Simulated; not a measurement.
**The stack of Sc2CCl2 MXene under 2H-WSSe, shifted by two thirds of the diagonal between two gates**

Wanted: Fermi level and gate voltage of the stack of Sc2CCl2 MXene under 2H-WSSe, shifted by two thirds of the diagonal as it is charged.

Calculated with an electronic-structure code; plane-wave DFT, LDA, built-in PAW.

## (1) Set-up

The cell holds 8 atoms: 2 Cl, 2 Sc, 1 C, 1 Se, 1 W and 1 S. Its edges and angles: a = 3.238 Å, b = 3.238 Å, c = 56.434 Å, α = 90.0°, β = 90.0°, γ = 120.0°. Regions: layer 1: Sc2CCl2 MXene, 5 atoms (2 Cl, 2 Sc and 1 C); layer 2: 2H-WSSe, 3 atoms (1 Se, 1 W and 1 S). Vacuum lies along c.

## (2) Relaxation

The starting cell is a guess, so the in-plane lattice and the atoms are relaxed first, with the slab cut off from its images along the normal.

File input.yaml:

```yaml
crystal:
  lattice:
    - [3.23804, 0.0, 0.0]
    - [-1.61902, 2.8042248985, 0.0]
    - [0.0, 0.0, 56.4339390658]
  atoms:
    - { symbol: Cl, position: [0.3333333333, 0.6666666667, 0.3871783604] }
    - { symbol: Sc, position: [0.6666666667, 0.3333333333, 0.4180398941] }
    - { symbol: C, position: [0.0, 0.0, 0.4405959169] }
    - { symbol: Sc, position: [0.3333333333, 0.6666666667, 0.4631519398] }
    - { symbol: Cl, position: [0.6666666667, 0.3333333333, 0.4940134734] }
    - { symbol: Se, position: [0.0, 0.0, 0.5489449571] }
    - { symbol: W, position: [0.6666666667, 0.3333333333, 0.582802596] }
    - { symbol: S, position: [0.0, 0.0, 0.6128216396] }
  periodic: [true, true, false]
kpoints:
  mp_grid: { grid: [12, 12, 1] }
hamiltonian:
  xc: lda
scf:
  occupations: { method: fermi_dirac, width: 0.05 }
  convergence: { dr2_threshold: 1.0e-09 }
relax:
  f_tol: 0.004
  max_steps: 90
  cell: {}
output:
  write_potential: true
  write_density: true
  volumetric_format: npy
```

Run with:

```console
$ dft run input.yaml --threads 4 --pin off --max-ram 12288MiB --backend cpu --events-out ev --progress --plain --runs-dir out
```

Numbers of over 12 decimals in the logs are rounded to 6 here.

Log:

```text
Warning: relax.cell: scf.convergence.dr2_threshold = 1e-9 eV is looser than the 1.54789181455e-10 eV advised for a relaxation that steers and ends on the stress (1e-10 eV for each atom of the cell: 8, times the square of relax.cell.stress_2d_tol = 0.05 N/m over 22.7 Å (the atoms' height at the walk's start and 5 Å past either face), 2.199e-2 GPa, over a crystal's default 0.05). What an SCF threshold leaves in a stress goes as its square root, and in the free energy as the threshold itself, and one threshold admits the most on a small cell: [figures from the program's tests cut] Set scf.convergence.dr2_threshold to 1.54789181455e-10 eV or tighter. [rest of the remark cut]
Engine: dft, aarch64-unknown-linux-gnu
Pseudopotentials: kind: paw
Pseudopotential: Cl, paw, valence charge 7, recommended cutoff 420 eV (normal), Cl.paw
Pseudopotential: Sc, paw, valence charge 11, recommended cutoff 420 eV (normal), Sc.paw
Pseudopotential: C, paw, valence charge 4, recommended cutoff 420 eV (normal), C.paw
Pseudopotential: Se, paw, valence charge 16, recommended cutoff 420 eV (normal), Se.paw
Pseudopotential: W, paw, valence charge 14, recommended cutoff 420 eV (normal), W.paw
Pseudopotential: S, paw, valence charge 6, recommended cutoff 420 eV (normal), S.paw
Functional definition: SPW92
  exchange = slater_x
  correlation = pw_c
Crystal: 8 atoms, lattice volume = 512.431 Å³
Basis set: ecut = 420 eV, 10209 PW (Γ)
Bands: 46, of which v1, the nominal top of the filled ones, is band 38 counted from 1 (37 counted from 0)
Symmetry: 6 space group operations
Space group: P3m1 (ITA 156), of the structure as read, at distance tolerance 8.0e-5 Å
k-points: 19 of 144 (time reversal used)
Non-local potential: Cl, projectors of the file, l = 0: 2, l = 1: 2, l = 2: 2
Non-local potential: Sc, projectors of the file, l = 0: 3, l = 1: 2, l = 2: 3, l = 3: 1
Non-local potential: C, projectors of the file, l = 0: 2, l = 1: 2, l = 2: 1
Non-local potential: Se, projectors of the file, l = 0: 2, l = 1: 2, l = 2: 3, l = 3: 1
Non-local potential: W, projectors of the file, l = 0: 3, l = 1: 2, l = 2: 2, l = 3: 1
Non-local potential: S, projectors of the file, l = 0: 2, l = 1: 2, l = 2: 2
PAW form: soft (Blöchl's): semilocal exchange-correlation on the pseudo side does not see the compensation charge
PAW frozen core: Cl, regenerated for the run's functional, and the local potential with it (the file was generated under x = pbe(κ = 0.804, μ = 0.219515), c = pbe(β = 0.066725))
PAW frozen core: Sc, regenerated for the run's functional, and the local potential with it (the file was generated under x = pbe(κ = 0.804, μ = 0.219515), c = pbe(β = 0.066725))
PAW frozen core: C, regenerated for the run's functional, and the local potential with it (the file was generated under x = pbe(κ = 0.804, μ = 0.219515), c = pbe(β = 0.066725))
PAW frozen core: Se, regenerated for the run's functional, and the local potential with it (the file was generated under x = pbe(κ = 0.804, μ = 0.219515), c = pbe(β = 0.066725))
PAW frozen core: W, regenerated for the run's functional, and the local potential with it (the file was generated under x = pbe(κ = 0.804, μ = 0.219515), c = pbe(β = 0.066725))
PAW frozen core: S, regenerated for the run's functional, and the local potential with it (the file was generated under x = pbe(κ = 0.804, μ = 0.219515), c = pbe(β = 0.066725))
PAW one-centre angular grid: Cl, 110 points (default); XC on 64 Gauss nodes
PAW one-centre angular grid: Sc, 590 points (default); XC on 64 Gauss nodes
PAW one-centre angular grid: C, 110 points (default); XC on 64 Gauss nodes
PAW one-centre angular grid: Se, 590 points (default); XC on 64 Gauss nodes
PAW one-centre angular grid: W, 590 points (default); XC on 64 Gauss nodes
PAW one-centre angular grid: S, 110 points (default); XC on 64 Gauss nodes
Initial density: superposition of atomic densities (neutral atoms: chi_scale 0, normalization atom), corrected by the library's trained network
Initial wavefunctions: pseudopotential atomic-orbital guess
Functional: x = slater, c = lda
SCF iter   1: F=—  HF=-22901.224091 eV  |F-HF|=—  |Δ(HF+E_count)|=         —  Δρ=4.31e-3  dr2=3.43e-1  ethr=1.77e-3  ⟨swp⟩=11.3  Hψ=5148  notcnv=0  defer=3
preconditioner: auto → LDOS  [insulator: Δε(μ)=0.156 eV  Ē_g=8.064 eV  σ=0.050 eV  W_gap=0.50  n_scr=34 (ndim 8)  ℏωp=10.6 eV  f_vac=0.713  D(μ)=0.66/eV (n_scr^D=8)  ε∞_Penn≈2.7  β→1.0]
SCF iter   2: F=—  HF=-22901.574598 eV  |F-HF|=—  |Δ(HF+E_count)|=   3.51e-1  Δρ=8.94e-3  dr2=3.50e0  ethr=4.51e-4  ⟨swp⟩=6.2  Hψ=2149  notcnv=0  defer=45  recentre
SCF iter   3: F=—  HF=-22901.198910 eV  |F-HF|=—  |Δ(HF+E_count)|=   3.76e-1  Δρ=2.44e-3  dr2=1.86e-1  ethr=4.51e-4  ⟨swp⟩=5.7  Hψ=2113  notcnv=0  defer=40
SCF iter   4: F=—  HF=-22901.184701 eV  |F-HF|=—  |Δ(HF+E_count)|=   1.42e-2  Δρ=9.68e-4  dr2=5.11e-3  ethr=2.44e-4  ⟨swp⟩=3.6  Hψ=1439  notcnv=0  defer=39
SCF iter   5: F=—  HF=-22901.185674 eV  |F-HF|=—  |Δ(HF+E_count)|=   9.73e-4  Δρ=3.73e-4  dr2=1.87e-3  ethr=6.73e-6  ⟨swp⟩=3.2  Hψ=1735  notcnv=0  defer=39
SCF iter   6: F=—  HF=-22901.185541 eV  |F-HF|=—  |Δ(HF+E_count)|=   1.33e-4  Δρ=1.67e-4  dr2=2.19e-4  ethr=2.47e-6  ⟨swp⟩=2.9  Hψ=1341  notcnv=0  defer=39
SCF iter   7: F=—  HF=-22901.185520 eV  |F-HF|=—  |Δ(HF+E_count)|=   2.11e-5  Δρ=7.62e-5  dr2=1.58e-5  ethr=2.89e-7  ⟨swp⟩=3.2  Hψ=1542  notcnv=0  defer=39
SCF iter   8: F=—  HF=-22901.185531 eV  |F-HF|=—  |Δ(HF+E_count)|=   1.08e-5  Δρ=2.61e-5  dr2=4.13e-6  ethr=2.08e-8  ⟨swp⟩=3.2  Hψ=1842  notcnv=0  defer=39
SCF iter   9: F=—  HF=-22901.185556 eV  |F-HF|=—  |Δ(HF+E_count)|=   2.53e-5  Δρ=1.23e-5  dr2=7.21e-7  ethr=5.44e-9  ⟨swp⟩=2.9  Hψ=1525  notcnv=0  defer=39
SCF iter  10: F=—  HF=-22901.185556 eV  |F-HF|=—  |Δ(HF+E_count)|=   3.56e-8  Δρ=6.03e-6  dr2=1.98e-7  ethr=9.49e-10  ⟨swp⟩=3.1  Hψ=1605  notcnv=0  defer=39
SCF iter  11: F=—  HF=-22901.185556 eV  |F-HF|=—  |Δ(HF+E_count)|=   9.26e-9  Δρ=2.21e-6  dr2=1.61e-8  ethr=2.60e-10  ⟨swp⟩=3.1  Hψ=1502  notcnv=0  defer=39
SCF iter  12: F=—  HF=-22901.185556 eV  |F-HF|=—  |Δ(HF+E_count)|=   2.50e-9  Δρ=7.94e-7  dr2=3.76e-9  ethr=2.12e-11  ⟨swp⟩=3.6  Hψ=1828  notcnv=0  defer=39
SCF iter  13: F=—  HF=-22901.185556 eV  |F-HF|=—  |Δ(HF+E_count)|=  7.97e-10  Δρ=4.36e-7  dr2=7.98e-9  ethr=1.32e-12  ⟨swp⟩=13.2  Hψ=7177  notcnv=0
SCF iter  14: F=-22901.185556 eV  HF=-22901.185556 eV  |F-HF|=4.07e-10  |Δ(HF+E_count)|=  5.97e-10  Δρ=2.06e-7  dr2=1.79e-10  ethr=1.32e-12  ⟨swp⟩=9.7  Hψ=6215  notcnv=0
SCF 1 converged in 14 iterations: F = -22901.185556 eV  dr2 = 1.79e-10
[...]
SCF iter  12: F=-22901.942737 eV  HF=-22901.942737 eV  |F-HF|=5.28e-10  |Δ(HF+E_count)|=   1.58e-9  Δρ=2.55e-7  dr2=6.18e-10  ethr=1.32e-12  ⟨swp⟩=12.7  Hψ=7129  notcnv=0
SCF 3 converged in 12 iterations: F = -22901.942737 eV  dr2 = 6.18e-10
relax step   3: F+E_penalty+E_count = -22901.94273690 eV  Δ(F+E_penalty+E_count) = -4.609e-2 eV  max|allowed force component| = 6.450e-1 eV/Å  Δτ_max = 0.1905 Å  P = -2.044 N/m  Ω = 536.531 Å³  energy of the carried Pulay correction = -2.337e-3 eV  fix = [c, alpha, beta]  reactions: c -0.000 N/m  (12 SCF iters, accepted)
[...]
relax step   4: F+E_penalty+E_count = -22901.99129011 eV  Δ(F+E_penalty+E_count) = -4.855e-2 eV  max|allowed force component| = 1.024e-1 eV/Å  Δτ_max = 0.1379 Å  P = -0.086 N/m  Ω = 529.029 Å³  energy of the carried Pulay correction = -1.621e-3 eV  fix = [c, alpha, beta]  reactions: c -0.000 N/m  (13 SCF iters, accepted)
[...]
relax step   5: F+E_penalty+E_count = -22901.99186640 eV  Δ(F+E_penalty+E_count) = -5.763e-4 eV  max|allowed force component| = 3.711e-2 eV/Å  Δτ_max = 0.0311 Å  P = -0.129 N/m  Ω = 528.746 Å³  energy of the carried Pulay correction = -1.594e-3 eV  fix = [c, alpha, beta]  reactions: c -0.000 N/m  (10 SCF iters, accepted)
[...]
relax step   6: F+E_penalty+E_count = -22901.99197302 eV  Δ(F+E_penalty+E_count) = -1.066e-4 eV  max|allowed force component| = 7.996e-3 eV/Å  Δτ_max = 0.0099 Å  P = -0.035 N/m  Ω = 528.665 Å³  energy of the carried Pulay correction = -1.586e-3 eV  fix = [c, alpha, beta]  reactions: c -0.000 N/m  (9 SCF iters, accepted)
[...]
relax step   7: F+E_penalty+E_count = -22901.99197730 eV  Δ(F+E_penalty+E_count) = -4.283e-6 eV  max|allowed force component| = 3.194e-3 eV/Å  Δτ_max = 0.0003 Å  P = -0.026 N/m  Ω = 528.648 Å³  energy of the carried Pulay correction = -1.584e-3 eV  fix = [c, alpha, beta]  reactions: c -0.000 N/m  (6 SCF iters, accepted)
Initial wavefunctions: pseudopotential atomic-orbital guess (no wavefunctions were taken with the density)
iter 1 solved again at ethr=1.55e-7 eV; its pass at ethr=3.10e-3 eV (dr2=1.18e-4 eV) is discarded
SCF iter   1: F=—  HF=-22901.991301 eV  |F-HF|=—  |Δ(HF+E_count)|=         —  Δρ=1.38e-4  dr2=3.38e-6  ethr=1.55e-7  ⟨swp⟩=6.9  Hψ=9448  notcnv=0
SCF iter   2: F=—  HF=-22901.993816 eV  |F-HF|=—  |Δ(HF+E_count)|=   2.52e-3  Δρ=2.63e-5  dr2=6.41e-6  ethr=4.44e-9  ⟨swp⟩=3.7  Hψ=2010  notcnv=0
SCF iter   3: F=—  HF=-22901.993817 eV  |F-HF|=—  |Δ(HF+E_count)|=   4.59e-7  Δρ=3.00e-5  dr2=9.01e-6  ethr=4.44e-9  ⟨swp⟩=3.5  Hψ=1765  notcnv=0
SCF iter   4: F=—  HF=-22901.993815 eV  |F-HF|=—  |Δ(HF+E_count)|=   1.57e-6  Δρ=9.39e-6  dr2=8.12e-7  ethr=4.44e-9  ⟨swp⟩=2.5  Hψ=1314  notcnv=0
SCF iter   5: F=—  HF=-22901.993815 eV  |F-HF|=—  |Δ(HF+E_count)|=   3.70e-7  Δρ=1.81e-6  dr2=8.89e-8  ethr=1.07e-9  ⟨swp⟩=2.9  Hψ=1525  notcnv=0
SCF iter   6: F=—  HF=-22901.993815 eV  |F-HF|=—  |Δ(HF+E_count)|=   2.36e-7  Δρ=4.73e-7  dr2=1.83e-9  ethr=1.17e-10  ⟨swp⟩=3.2  Hψ=1606  notcnv=0
SCF iter   7: F=—  HF=-22901.993815 eV  |F-HF|=—  |Δ(HF+E_count)|=  2.58e-10  Δρ=2.23e-7  dr2=1.49e-9  ethr=1.32e-12  ⟨swp⟩=18.5  Hψ=8288  notcnv=0
SCF iter   8: F=-22901.993815 eV  HF=-22901.993815 eV  |F-HF|=2.20e-9  |Δ(HF+E_count)|=   6.33e-9  Δρ=1.33e-7  dr2=2.93e-10  ethr=1.32e-12  ⟨swp⟩=8.8  Hψ=5931  notcnv=0
SCF 8 converged in 8 iterations: F = -22901.993815 eV  dr2 = 2.93e-10
relax step   8: F+E_penalty+E_count = -22901.99381517 eV  Δ(F+E_penalty+E_count) = -1.838e-3 eV  max|allowed force component| = 3.205e-3 eV/Å  Δτ_max = 0.0000 Å  P = +0.003 N/m  Ω = 528.648 Å³  fix = [c, alpha, beta]  reactions: c +0.000 N/m  stress off target by 3.14e-3 N/m on what of the cell is left free  SCF on the basis re-selected at this cell (its energy is not comparable with the rows above)  (8 SCF iters)
basis re-selected at this cell: Δ(F+E_penalty+E_count) = -1.838e-3 eV, ΔP = +0.029 N/m vs the last step (what re-selecting the basis moved, of the pressure what is left beyond the Pulay correction that the steps carried, after the strain that the cell walked since its last selection, with what the two solves' SCF thresholds leave and, on support functions, any second-order correction that the steps lacked; it is no m [...]
WARN: The output density's exchange-correlation potential varies sharply where the density is thin. Do not read a vacuum level from v_tot or v_xc, or from such a field of the output density. On a cell that repeats whose density bears no net charge and no dipole along the vacuum's axis use v_es (v_loc + v_h of the components); under efield.dipole_correction with no amplitude use v_es + v_field, which holds any externa [...]
SCF converged after 8 iterations
Free energy (F): -22901.993815 eV
Harris-Foulkes:  -22901.993815 eV  (|F-HF|=2.20e-9)
Internal energy: -22901.989762 eV  (E = F + TS)
E sigma→0 (E₀):  -22901.991789 eV
Entropy (-TS):   -0.004053 eV (-0.507 meV/atom)
Fermi energy:    -5.644136 eV
--- Per-component energies (eV) ---
  E_band       = -2044.247689
  E_kinetic    = 1620.914845
  E_local      = -540139.427353  (includes V_loc(G=0)·N_el)
  E_nonlocal   = -295.416001
  E_hartree    = 268960.518659
  E_xc         = -936.974704
  E_vxc        = -992.738241  (∫ρ·V_xc dr)
  E_paw        = -13866.376574  (= ΣΔE_a)
  E_vpaw       = -158.618547  (= ΣTr[D̂ρ^β])
  E_aug_tail   = -0.000457  (compensation charges beyond the density's cutoff)
  E_ewald      = 261751.064447
  E_core_change = 3.707374  (= ΣΔE_core)
  E_smearing   = -0.004053  (= −TS)
  E_closure    = -0.000000  (closes the sum)
  Σ components = -22901.993815   (vs F -22901.993815, Δ=0.00e0)
--- Forces (eV/Å), atoms counted from 1 ---
  atom   1  Cl     0.00000000    -0.00000000    -0.00148909
  atom   2  Sc    -0.00000000     0.00000000     0.00137115
  atom   3  C     -0.00000000     0.00000000     0.00328813
  atom   4  Sc     0.00000000    -0.00000000    -0.00129738
  atom   5  Cl    -0.00000000     0.00000000    -0.00090605
  atom   6  Se    -0.00000000     0.00000000     0.00211114
  atom   7  W      0.00000000    -0.00000000    -0.00058137
  atom   8  S      0.00000000    -0.00000000    -0.00182850
  max |Σ_I F_I| component: 6.68e-4 eV/Å
--- 2D stress c σ (N/m, compression-positive) ---
        0.003143      -0.000000      -0.000000
       -0.000000       0.003143       0.000000
       -0.000000       0.000000       0.000000
  P = ½ c Tr σ = 0.0031 N/m
--- Band table (eV; the first three rows and the last of 19) ---
  k-point 0: bands = [... 34 lower, -7.1373, -6.1403, -6.1403, -5.6605, -3.6220, -3.5938, -3.5938, -3.0430, ... 4 higher]
  k-point 1: bands = [... 34 lower, -6.9896, -6.4112, -6.2125, -5.7477, -3.7896, -3.5023, -3.4632, -3.2009, ... 4 higher]
  k-point 2: bands = [... 34 lower, -7.0872, -6.8465, -6.3459, -6.0756, -4.2473, -3.5734, -3.1768, -3.1645, ... 4 higher]
  k-point 18: bands = [... 34 lower, -7.8362, -7.8337, -6.9565, -5.9575, -4.4928, -3.1982, -2.6600, -2.6583, ... 4 higher]
  the weakly bound empty levels are not read free of the cell's end (no_gap_told)
--- Relaxed structure (7 steps of the walk, 7 accepted, 1 SCFs on fresh bases) ---
  F+E_penalty+E_count = -22901.99381517 eV   max|allowed force component| = 3.205e-3 eV/Å   (the final SCF, on the basis selected at the relaxed cell)
  cell:  # Å, volume = 528.6481 Å³
    - [3.288878, 0.0, 0]
    - [-1.644439, 2.848252, 0]
    - [0, 0, 56.4339390658]
  atoms:
    - { symbol: Cl, position: [0.333333, 0.666667, 0.391950] }
    - { symbol: Sc, position: [0.666667, 0.333333, 0.421378] }
    - { symbol: C, position: [-2.255140518769849e-17, -1.8503717076816675e-17, 0.443178] }
    - { symbol: Sc, position: [0.333333, 0.666667, 0.464869] }
    - { symbol: Cl, position: [0.666667, 0.333333, 0.494445] }
    - { symbol: Se, position: [-2.255140518769849e-17, -1.8503717076816675e-17, 0.548823] }
    - { symbol: W, position: [0.666667, 0.333333, 0.578276] }
    - { symbol: S, position: [-2.255140518769849e-17, -1.8503717076816675e-17, 0.604630] }
```

It took 2.2 min on 4 threads of Arm Neoverse V1, shared host; peak memory 1.1 GiB; 8.7 min of CPU time.

The steps of the relaxation:

| step | energy less that of the first step (eV) | largest force component (eV/Å) | volume (Å³) |
| --- | --- | --- | --- |
| 1 | 0.0000 | 3.0599 | 512.43 |
| 2 | -0.7111 | 0.8029 | 513.86 |
| 3 | -0.7572 | 0.6450 | 536.53 |
| 4 | -0.8057 | 0.1024 | 529.03 |
| 5 | -0.8063 | 0.0371 | 528.75 |
| 6 | -0.8064 | 0.0080 | 528.67 |
| 7 | -0.8064 | 0.0032 | 528.65 |
| 8* | -0.8083 | 0.0032 | 528.65 |

Relaxation steps marked * repeat the geometry before them on a plane-wave basis chosen anew for their cell, so energy and pressure can jump there.

The run keeps the 6 symmetry operations that it works with, so distortions that break them were not tested.

| cell as run | before | after | change |
| --- | --- | --- | --- |
| a (Å) | 3.238 | 3.289 | +1.6 % |
| b (Å) | 3.238 | 3.289 | +1.6 % |

The atoms that moved most (Å, along periodic axes as changes of fractional coordinates times the final cell, across vacuum about the mean position):

| atom | dx | dy | dz | length |
| --- | --- | --- | --- | --- |
| S8 | 0.000 | 0.000 | -0.462 | 0.462 |
| Cl1 | 0.000 | 0.000 | 0.269 | 0.269 |
| W7 | 0.000 | 0.000 | -0.255 | 0.255 |
| Sc2 | 0.000 | 0.000 | 0.188 | 0.188 |
| C3 | 0.000 | 0.000 | 0.146 | 0.146 |
| Sc4 | 0.000 | 0.000 | 0.097 | 0.097 |
| Cl5 | 0.000 | 0.000 | 0.024 | 0.024 |
| Se6 | 0.000 | 0.000 | -0.007 | 0.007 |

This step gave:

```yaml
energy_at_zero_smearing: -22901.9918 eV
```

The lattice constant a goes from 3.238 to 3.289 Å.

[end of part 1 of 4]

[Logs are printed without paths, hosts, clocks, repeated set-up lines and the standing remarks that a program may print on its own settings, such as how far it seeks lower states.]

[Hosts, paths, dates, database ids (printed as entryN), source tags and the programs' standing remarks are cut or masked in the printed files.]

[Maps of the electrostatic potential energy from the program leave out the sawtooth potential of an applied field or a dipole correction, so their vacuum need not be flat; planar profiles and work functions include it.]
